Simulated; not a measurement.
# A ladder of settings on C(110) slab, H on both faces (210 atoms)

One fixed geometry of C(110) slab, H on both faces (210 atoms) is solved on a ladder of settings. A setting counts as converged where the r.m.s. difference of forces stays under 1 % of the r.m.s. force.

Method: Kohn-Sham DFT, PBE+D3(BJ), PAW (set soft_2), plane waves.

This is a report of a sequence of runs, with most program output left out.

## Step 1: Starting point

The cell holds 210 atoms: 150 C and 60 H. Cell: a = 12.611 Å, b = 10.701 Å, c = 16.824 Å, α = 90.0°, β = 90.0°, γ = 90.0°. It derives from C (diamond-structure). Diamond-structure C (a = 3.567 Å), (110) slab of 5 atomic planes, 5 x 3 surface cells, H on the broken bonds of both faces, 10 Å of vacuum; displaced by a Gaussian of 0.02 Å. Regions: slab, 150 atoms (150 C); hydrogen, 60 atoms (60 H). Vacuum lies along c.

What the set-up can't give: Beside vacuum, support functions can miss their usual error bounds without a warning. Sampling is at Γ alone, for a cell whose shortest periodic width is 11 Å.

## Step 2: Plane-wave single point

This run is the reference for what follows, at a cutoff of 420 eV.

Input file input.yaml:

```yaml
crystal:
  lattice:
    - [12.61125, 0.0, 0.0]
    - [0.0, 10.701, 0.0]
    - [0.0, 0.0, 16.82446]
  atoms:
    - { symbol: C, position: [0.90005, 0.16548, 0.34901] }
    - { symbol: C, position: [0.00114, 0.08398, 0.35019] }
    - { symbol: C, position: [0.99968, 0.99988, 0.42574] }
    - { symbol: C, position: [0.90261, 0.25105, 0.42522] }
    - { symbol: C, position: [0.89751, 0.16807, 0.50141] }
    - { symbol: C, position: [0.9995, 0.08571, 0.50029] }
    - { symbol: C, position: [0.99882, 0.00189, 0.57494] }
    - { symbol: C, position: [0.89947, 0.24786, 0.57636] }
    - { symbol: C, position: [0.9011, 0.16902, 0.6503] }
    - { symbol: C, position: [0.00054, 0.08319, 0.64943] }
    - { symbol: C, position: [0.10044, 0.16602, 0.35211] }
    - { symbol: C, position: [0.1997, 0.08534, 0.35041] }
    - { symbol: C, position: [0.19938, 0.00174, 0.42562] }
    - { symbol: C, position: [0.10172, 0.24752, 0.4232] }
    - { symbol: C, position: [0.10173, 0.17061, 0.50148] }
    - { symbol: C, position: [0.19924, 0.08455, 0.49981] }
    - { symbol: C, position: [0.20268, 0.99958, 0.57535] }
    - { symbol: C, position: [0.10078, 0.25413, 0.57634] }
    - { symbol: C, position: [0.09857, 0.16814, 0.65147] }
    - { symbol: C, position: [0.2018, 0.08391, 0.64821] }
    - { symbol: C, position: [0.89991, 0.50073, 0.35003] }
    - { symbol: C, position: [0.00129, 0.41677, 0.34951] }
    - { symbol: C, position: [0.99913, 0.33191, 0.42428] }
    - { symbol: C, position: [0.90123, 0.58673, 0.42378] }
    - { symbol: C, position: [0.90258, 0.49776, 0.49838] }
    - { symbol: C, position: [0.99846, 0.41801, 0.49932] }
    - { symbol: C, position: [0.00248, 0.33866, 0.57518] }
    - { symbol: C, position: [0.90075, 0.58478, 0.57795] }
    - { symbol: C, position: [0.89813, 0.49636, 0.64879] }
    - { symbol: C, position: [0.99788, 0.41842, 0.65088] }
    - { symbol: C, position: [0.30266, 0.16652, 0.34952] }
    - { symbol: C, position: [0.39956, 0.08321, 0.35099] }
    [... 172 atom lines left out ...]
    - { symbol: H, position: [0.50207, 0.89303, 0.70335] }
    - { symbol: H, position: [0.59844, 0.69289, 0.70405] }
    - { symbol: H, position: [0.70366, 0.89464, 0.30031] }
    - { symbol: H, position: [0.8003, 0.69693, 0.29542] }
    - { symbol: H, position: [0.70117, 0.89073, 0.70266] }
    - { symbol: H, position: [0.80016, 0.69525, 0.70139] }
kpoints:
  mp_grid: { grid: [1, 1, 1] }
hamiltonian:
  xc: pbe
  dispersion: d3bj
scf:
  occupations: { method: fixed }
output:
  forces: true
  populations: true
  dos:
    method: { smearing: { sigma: 0.15 } }
    de: 0.1
    projected:
      site_lists:
        C: [C]
        H: [H]
        hydrogen: [150, 151, 152, 153, 154, 155, 156, 157, 158, 159, 160, 161, 162, 163, 164, 165, 166, 167, 168, 169, 170, 171, 172, 173, 174, 175, 176, 177, 178, 179, 180, 181, 182, 183, 184, 185, 186, 187, 188, 189, 190, 191, 192, 193, 194, 195, 196, 197, 198, 199, 200, 201, 202, 203, 204, 205, 206, 207, 208, 209]
  eigenvalues: true
  write_density: true
  write_potential: true
  volumetric_format: npy
```

Started as:

```
$ dft run input.yaml --threads 4 --pin off --max-ram 8192MiB --backend cpu --events-out ev --progress --plain --runs-dir out
```

The job ended after 82 s (4 threads of Arm Neoverse V1, shared host; peak memory 3.2 GiB; 5.3 min of CPU time).

The program notes that the exchange-correlation potential is rough where the density is thin.

The run gave:

- free energy: -38606.5028 eV
- free energy per atom: -183.8405 eV/atom
- SCF cycles: 8
- r.m.s. force component: 0.9967 eV/Å
- longest force: 5.423 eV/Å
- Fermi energy: 3.303 eV
- gap (highest filled to lowest empty level): 2.107 eV
- potential in mid-vacuum, over the Fermi level: 3.165 eV
- potential 4.5 Å over the upper face: 3.168 eV
- potential 4.5 Å under the lower face: 3.165 eV
- spilling of the projection: 0.005221

The r.m.s. force component of 1.00 eV/Å sets the scale for the differences below.

## Step 3: Functional revPBE+D3(BJ)

This functional strengthens the gradient correction of exchange, which tends to weaken binding against PBE. Besides, the parameters of the dispersion term change with the functional.

This step: Kohn-Sham DFT, revPBE+D3(BJ), PAW (set soft_2), plane waves.

Edit input.yaml of step 2 so:

```diff
@@ -10,3 +10,3 @@
 hamiltonian:
-  xc: pbe
+  xc: revpbe
   dispersion: d3bj
@@ -26,4 +26 @@
   eigenvalues: true
-  write_density: true
-  write_potential: true
-  volumetric_format: npy
```

Wall time 78 s (4 threads); peak memory 3.2 GiB; 5 min of CPU time.

Forces differ from the reference by 33 meV/Å r.m.s., 3.3 % of their size; the gap by -0.080 eV.

## Step 4: Cutoff 200 eV

The basis is cut, and this run measures the price in accuracy. It goes from 420 to 200 eV.

This step: Kohn-Sham DFT, PBE+D3(BJ), PAW (set soft_2), plane waves.

Edit input.yaml of step 3 so:

```diff
@@ -10,3 +10,3 @@
 hamiltonian:
-  xc: revpbe
+  xc: pbe
   dispersion: d3bj
@@ -16,3 +16,3 @@
   forces: true
-  populations: true
+  populations: intrinsic
   dos:
@@ -26 +26,3 @@
   eigenvalues: true
+basis:
+  ecutwfc: "200 eV"
```

Run time: 36 s. Hardware: 4 threads; peak memory 1.3 GiB; 2.3 min of CPU time.

The program notes that the cutoff lies under the one recommended for these potentials.

Forces differ from the reference by 452 meV/Å r.m.s., 45 % of their size, far over a tolerance of 1 %; the energy by +1214 meV/atom and the gap by -0.57 eV. The setting is coarser than the default on purpose.

## Step 5: Functional LDA (no dispersion)

LDA has no gradient correction and tends to overbind. Besides, the dispersion term is dropped.

This step: Kohn-Sham DFT, LDA, PAW (set soft_2), plane waves.

Edit input.yaml of step 4 so:

```diff
@@ -10,4 +10,3 @@
 hamiltonian:
-  xc: pbe
-  dispersion: d3bj
+  xc: lda
 scf:
@@ -16,3 +15,3 @@
   forces: true
-  populations: intrinsic
+  populations: true
   dos:
@@ -26,3 +25 @@
   eigenvalues: true
-basis:
-  ecutwfc: "200 eV"
```

Run time: 75 s. Hardware: 4 threads; peak memory 3 GiB; 4.9 min of CPU time.

Keys that differ from the reference: hamiltonian.dispersion removed and hamiltonian.xc = "lda".

Forces differ from the reference by 167 meV/Å r.m.s., 17 % of their size; the gap by +0.085 eV.

## Step 6: Support functions low

With localised support functions most steps grow linearly with size, though the diagonalisation grows faster unless the density matrix is cut; this run measures error and cost at this size.

This step: Kohn-Sham DFT, PBE+D3(BJ), PAW (set soft_2), localised support functions (low).

Edit input.yaml of step 5 so:

```diff
@@ -10,5 +10,9 @@
 hamiltonian:
-  xc: lda
+  xc: pbe
+  dispersion: d3bj
 scf:
   occupations: { method: fixed }
+  eigensolver: { kind: { support_functions: { accuracy: low } } }
+  mixing: { beta: 0.4 }
+  max_iter: 150
 output:
@@ -17,3 +21,3 @@
   dos:
-    method: { smearing: { sigma: 0.15 } }
+    method: { smearing: { sigma: 0.1 } }
     de: 0.1
```

Elapsed: 2.6 min, on 4 threads; peak memory 4.6 GiB.

The program notes that the band table was not solved further than the SCF left it and it switched symmetry off.

Keys that differ from the reference: support_functions.accuracy = "low", scf.max_iter = 150 and scf.mixing.beta = 0.4.

Forces differ from the reference by 4.1 meV/Å r.m.s., 0.41 % of their size, within a tolerance of 1 %; the energy by -3.7 meV/atom. It took 2.6 min and 11 cycles; the reference's time can't be set against it, since the two runs asked for unlike analyses.

## Step 7: The ladder side by side

Each row is set against the plane-wave reference (Kohn-Sham DFT, PBE+D3(BJ), PAW (set soft_2), plane waves; r.m.s. force component 0.997 eV/Å). Energies are set beside the reference only for runs with its functional, potentials and electron count. Times are for 4 threads of Arm Neoverse V1, shared host. The reference's time includes grids, which some other runs skip.

```csv
run,"Δ force, r.m.s. (meV/Å)",share of r.m.s. force (%),Δ energy (meV/atom),Δ gap (eV),cycles,time,host memory (GiB)
reference,-,-,-,-,8,82 s,3.2
functional revPBE+D3(BJ),32.7,3.28,-,-0.0796,8,78 s,3.2
cutoff 200 eV,452,45.3,1214,-0.570,9,36 s,1.3
functional LDA (no dispersion),167,16.8,-,0.0849,8,75 s,3.0
support functions low,4.12,0.413,-3.74,0,11,2.6 min,4.6
```

## Step 8: What the reference run shows

The comparisons rest on this run, so its electronic structure is set out here.

Length of the force by element:

```csv
element,coordination,atoms,mean length of the force (eV/Å),spread,least,most
C,all,150,1.74,0.849,0.221,5.42
H,all,60,0.843,0.593,0.212,3.20
```

Löwdin charges by element (they lack the spilled electrons, 0.016 e an atom on average):

```csv
element,coordination,atoms,mean charge (e),spread,least,most
C,all,150,-0.0374,0.0674,-0.142,0.0232
H,all,60,0.151,0.0123,0.113,0.180
```

By region:

```csv
region,atoms,mean length of the force (eV/Å)
slab,150,1.74
hydrogen,60,0.843
```

Density of states as counts of states in windows of 1 eV (from the Fermi level), total and the larger projections:

```csv
from (eV),to (eV),total,C p,C s,H s,hydrogen
-18,-17,14.0,4.9,8.3,0.6,0.6
-17,-16,30.0,11.2,17.3,1.3,1.3
-16,-15,25.6,9.0,15.1,1.4,1.4
-15,-14,22.1,8.1,13.0,0.9,0.9
-14,-13,23.6,9.1,12.7,1.7,1.7
-13,-12,21.3,14.0,6.3,0.9,0.9
-12,-11,43.2,25.0,14.0,3.9,3.9
-11,-10,18.6,10.9,6.6,1.0,1.0
-10,-9,38.0,24.6,8.9,4.2,4.2
-9,-8,43.3,33.4,5.4,4.2,4.2
-8,-7,31.6,26.4,2.4,2.6,2.6
-7,-6,64.2,50.7,5.7,7.5,7.5
-6,-5,69.6,59.4,4.1,6.0,6.0
-5,-4,63.4,56.7,2.1,4.5,4.5
-4,-3,58.5,51.6,1.3,5.5,5.5
-3,-2,34.9,32.6,0.6,1.6,1.6
-2,-1,24.5,22.5,0.4,1.5,1.5
-1,0,4.5,4.1,0.0,0.4,0.4
0,1,0.7,0.7,0.0,0.0,0.0
1,2,0.6,0.1,0.1,0.1,0.1
2,3,7.7,0.8,0.7,1.8,1.8
3,4,16.4,2.0,1.4,3.6,3.6
4,5,28.1,5.1,4.4,4.7,4.7
```

With fixed occupations the program's Fermi level is the highest filled level; weight inside the gap is the broadening of levels at its edges.

Between -21 and -18 eV lie 28 more states.

The levels nearest the highest filled one (over half full), pooled over k-points and spins:

```csv
level less the highest filled one (eV),occupation
-1.22,2
-1.08,2
-1.04,2
-1.02,2
-0.665,2
0,2
2.11,0
2.44,0
2.86,0
2.88,0
3.20,0
3.21,0
```

Planar average of the electrostatic potential energy along the normal, with the Fermi level as zero, after a running mean with a triangular window 4 Å wide at its base:

```csv
height (Å),potential energy (eV)
0.0,3.17
0.4,3.17
1.0,3.16
1.4,3.16
2.0,3.16
2.4,3.14
2.8,3.05
3.4,2.58
3.8,1.73
4.3,-0.43
4.8,-2.49
5.2,-4.80
5.7,-7.87
6.2,-9.24
6.7,-10.44
7.2,-10.94
7.6,-10.77
8.1,-10.89
8.6,-10.97
9.1,-10.70
9.5,-10.92
10.0,-10.69
10.5,-9.56
10.9,-8.44
11.5,-5.60
11.9,-3.21
12.3,-1.06
12.9,1.31
13.3,2.37
13.9,2.99
14.3,3.13
14.7,3.16
15.3,3.17
15.7,3.17
16.3,3.17
16.7,3.17
```

Electrostatic potential energy in the cb plane at fractional x = 0.001, with atoms of C and H within 0.2 Å of it. With pseudopotentials it is smooth inside the atoms' cores, unlike the true potential.

Values in eV, 13 rows by 16 columns, each cell a mean:
```
  6   6   6   6   5   5 -10  -9   0 -17   4   5   6   6   6   6
  6   6   6   6   6   4   4   4   4   4   4   6   6   6   6   6
  6   6   6   7   5 -23  -6  -9 -21   2 -26   0   6   6   6   6
  6   7   6   6  -5 -32 -23 -23 -28 -24 -33 -17   6   6   6   7
  6   6   6   6   1   1 -22 -18  -5 -33   1   0   6   6   6   6
  6   6   6   6   6   5   3   3   4   3   5   6   6   6   6   6
  6   6   6   7   6  -9   0  -2  -9   3 -12   3   7   7   6   6
  6   7   6   6   1 -41 -17 -20 -35 -12 -44  -9   6   7   6   7
  6   7   6   6  -3  -7 -29 -24  -9 -42  -2 -10   5   6   6   7
  6   6   6   6   6   5  -2  -1   3  -3   5   6   6   6   6   6
  6   6   6   6   6   0   3   2   0   4   0   5   6   6   6   6
  6   6   6   6   4 -35 -13 -16 -32  -3 -41  -3   6   6   6   6
  6   7   6   6  -9 -18 -28 -27 -18 -39 -17 -17   5   6   6   7
```
Columns run along c (16.8 Å; values clipped at the 3rd and 97th percentile), rows up along b (10.7 Å). Atoms in or near the plane, at fractional coordinates: C at (0.35, 0.08), C at (0.43, 0.00), C at (0.50, 0.09), C at (0.57, 0.00), C at (0.65, 0.08), C at (0.35, 0.42), C at (0.42, 0.33), C at (0.50, 0.42), C at (0.58, 0.34), C at (0.65, 0.42), C at (0.35, 0.75), C at (0.42, 0.67), C at (0.50, 0.75), C at (0.58, 0.67) and more.

Valence density in the cb plane at fractional x = 0.001, with atoms of C and H within 0.2 Å of it. It is the smooth field of the valence electrons, not physical close to the nuclei.

Values in e/Å³, 13 rows by 16 columns, each cell a mean:
```
0.0 0.0 0.0 0.0 0.1 0.1 0.7 0.6 0.3 0.9 0.2 0.1 0.0 0.0 0.0 0.0
0.0 0.0 0.0 0.0 0.0 0.2 0.2 0.2 0.2 0.2 0.2 0.1 0.0 0.0 0.0 0.0
0.0 0.0 0.0 0.0 0.1 1.0 0.6 0.6 1.0 0.3 1.1 0.3 0.0 0.0 0.0 0.0
0.0 0.0 0.0 0.0 0.5 1.6 1.4 1.4 1.5 1.4 1.5 1.1 0.0 0.0 0.0 0.0
0.0 0.0 0.0 0.0 0.2 0.4 1.0 1.0 0.6 1.3 0.4 0.3 0.0 0.0 0.0 0.0
0.0 0.0 0.0 0.0 0.0 0.1 0.2 0.2 0.2 0.3 0.1 0.0 0.0 0.0 0.0 0.0
0.0 0.0 0.0 0.0 0.1 0.7 0.3 0.4 0.7 0.2 0.8 0.2 0.0 0.0 0.0 0.0
0.0 0.0 0.0 0.0 0.4 1.7 1.1 1.2 1.5 1.0 1.7 0.8 0.0 0.0 0.0 0.0
0.0 0.0 0.0 0.0 0.4 0.8 1.3 1.2 0.8 1.5 0.7 0.6 0.0 0.0 0.0 0.0
0.0 0.0 0.0 0.0 0.0 0.1 0.4 0.4 0.2 0.5 0.1 0.1 0.0 0.0 0.0 0.0
0.0 0.0 0.0 0.0 0.0 0.4 0.2 0.3 0.4 0.2 0.4 0.1 0.0 0.0 0.0 0.0
0.0 0.0 0.0 0.0 0.2 1.4 0.9 0.9 1.3 0.6 1.5 0.5 0.0 0.0 0.0 0.0
0.0 0.0 0.0 0.0 0.6 1.2 1.4 1.4 1.2 1.6 1.2 1.0 0.0 0.0 0.0 0.0
```
Columns run along c (16.8 Å), rows up along b (10.7 Å). Atoms in or near the plane, at fractional coordinates: C at (0.35, 0.08), C at (0.43, 0.00), C at (0.50, 0.09), C at (0.57, 0.00), C at (0.65, 0.08), C at (0.35, 0.42), C at (0.42, 0.33), C at (0.50, 0.42), C at (0.58, 0.34), C at (0.65, 0.42), C at (0.35, 0.75), C at (0.42, 0.67), C at (0.50, 0.75), C at (0.58, 0.67) and more.

Mean Löwdin charges: C -0.04, H +0.15 e (they miss 0.52 % of the electrons, so they add up to more than the cell's charge). Charges this small depend on the projection, at times even in sign. The potential stands 3.17 eV above the highest filled level over the upper face and 3.16 eV under the lower one, a reading of the ionisation potential at this level on the run's k-points.

## Step 9: Local order

Bonds and neighbours are counted at the geometry of the runs.

Normalised to the volume that the atoms fill. g(r), total and by pair (bins of 0.1 Å):

```csv
r (Å),total,C-C,C-H,H-H
0.95,0.00,0.00,0.00,0.00
1.05,1.55,0.00,3.81,0.00
1.15,0.65,0.00,1.59,0.00
1.25,0.00,0.00,0.00,0.00
1.35,0.00,0.00,0.00,0.00
1.45,0.26,0.51,0.00,0.00
1.55,4.53,8.88,0.00,0.00
1.65,0.12,0.23,0.00,0.00
1.75,0.00,0.00,0.00,0.00
1.85,0.41,0.00,0.00,5.03
1.95,0.32,0.00,0.00,3.86
2.05,0.05,0.00,0.12,0.00
2.15,1.49,0.00,3.65,0.00
2.25,0.13,0.00,0.32,0.00
2.35,0.00,0.00,0.00,0.00
2.45,1.40,2.07,0.00,4.27
2.55,5.06,7.55,1.81,5.79
2.65,0.19,0.00,0.45,0.08
2.75,1.22,0.00,3.00,0.00
2.85,0.14,0.21,0.08,0.00
2.95,3.09,6.05,0.00,0.00
3.05,0.47,0.45,0.59,0.00
3.15,0.04,0.00,0.09,0.00
3.25,0.11,0.00,0.27,0.00
3.35,0.37,0.00,0.91,0.00
3.45,0.57,0.01,1.36,0.04
3.55,1.24,1.90,0.21,2.22
3.65,0.17,0.28,0.00,0.24
3.75,0.00,0.00,0.00,0.00
3.85,1.24,2.34,0.12,0.00
3.95,1.36,1.20,1.79,0.17
4.05,0.20,0.00,0.14,1.72
4.15,0.51,0.00,1.24,0.06
4.25,0.40,0.06,0.89,0.06
4.35,3.09,4.57,1.00,4.34
4.45,0.77,0.72,0.85,0.62
4.55,0.37,0.37,0.45,0.00
4.65,1.66,2.70,0.69,0.00
4.75,0.09,0.02,0.19,0.00
4.85,0.00,0.00,0.00,0.00
4.95,0.59,0.10,1.29,0.11
5.05,1.23,1.65,0.73,1.15
5.15,0.51,0.07,0.92,1.17
5.25,1.47,2.49,0.47,0.04
```

Bonds by pair of elements; cutoffs follow the first minimum of g(r), held within bounds set by covalent radii, and pairs that aren't listed don't count as bonded:

```csv
pair A-B,cutoff (Å),bonds,mean length (Å),spread (Å),shortest (Å),B about A,A about B
C-C,1.85,270,1.54,0.028,1.47,3.6,3.6
C-H,1.34,60,1.09,0.03,1.01,0.4,1
```

How many atoms have how many bonded neighbours:

```csv
element,mean,1,4
C,4,0,150
H,1,60,0
```

First main peaks of g(r), for some of the pairs, lie near 1.55 Å (C-C), 1.09 Å (C-H) and 1.89 Å (H-H). Counting bonds as in the table, all C atoms have 4 and all H atoms have 1 bonded neighbour.

A closer look about C150, which bears the longest force: 10 atoms, nearest first, numbered in the order of the input, with positions taken from that point.

```csv
atom,x,y,z,distance (Å),bonds,Löwdin charge (e),Fx,Fy,Fz (eV/Å)
C150,0.00,0.00,0.00,0.00,4,-0.14,-0.61,3.44,-4.14
H210,-0.01,-0.58,0.83,1.01,1,0.18,0.00,-1.69,2.72
C59,1.27,0.90,-0.04,1.56,4,-0.11,-0.89,-1.24,0.83
C147,-0.03,-0.89,-1.29,1.57,4,0.02,0.52,0.02,0.73
C149,-1.28,0.93,-0.03,1.59,4,-0.13,0.52,-3.28,-0.88
H173,1.20,1.54,0.87,2.14,1,0.14,0.40,-0.51,-0.25
H209,-1.26,1.51,0.85,2.15,1,0.16,-0.09,0.79,1.13
C28,1.26,-1.76,-1.25,2.50,4,0.02,-0.16,-0.66,-2.34
H161,1.25,-2.02,0.84,2.52,1,0.13,-0.21,-0.95,-0.34
C60,2.52,0.00,-0.02,2.52,4,-0.13,0.25,2.83,-2.04
```

The column of bonds counts only the pairs C-C within 1.85 Å, C-H within 1.34 Å; other neighbours, such as metal atoms beside each other in a compound, aren't counted, and periodic images can show an atom twice.

## Step 10: Summary of results

```json
{"free energy per atom": "-183.8405 eV/atom", "r.m.s. force component": "0.9967 eV/Å", "gap (highest filled to lowest empty level)": "2.107 eV", "potential in mid-vacuum, over the Fermi level": "3.165 eV", "wall time of the 5 DFT runs": "7.1 min"}
```

No finished run tests a higher cutoff or a denser k-mesh on its own, so convergence there is open. Of the numerical variants, support functions low (0.41 %) stays within 1 % of the reference; cutoff 200 eV (45 %) lies over 1 %. Among the changes of functional, dispersion, potentials or spin set against this reference, functional LDA (no dispersion) moves the forces most, by 167 meV/Å r.m.s. (17 %). At 210 atoms the run with support functions low takes roughly 1.9 times the time of plane waves (whose run also made extra analyses, so the like-for-like ratio is larger), in 11 SCF cycles against 8. Differences between support functions and plane waves include what basis error the plane-wave run still has.

Between filled and empty levels lie 2.11 eV at Γ alone; the mesh holds the band edges only if they fold onto it, so the gap at this level can be narrower or closed, and states at the surface or the caps may set it. The potential stands 3.17 eV above the highest filled level over the upper face and 3.16 eV under the lower one, a reading of the ionisation potential at this level on the run's k-points. Counting bonds as in the table, all C atoms have 4 and all H atoms have 1 bonded neighbour.

What to keep in mind: The geometry was built by rule, was displaced at random and isn't relaxed at this level: its force components are 1.00 eV/Å r.m.s.

[Logs are printed without paths, hosts, clocks, repeated set-up lines and the standing remarks that a program may print on its own settings, such as how far it seeks lower states.]

[Hosts, paths, dates, database ids (printed as entryN), source tags and the programs' standing remarks are cut or masked in the printed files.]
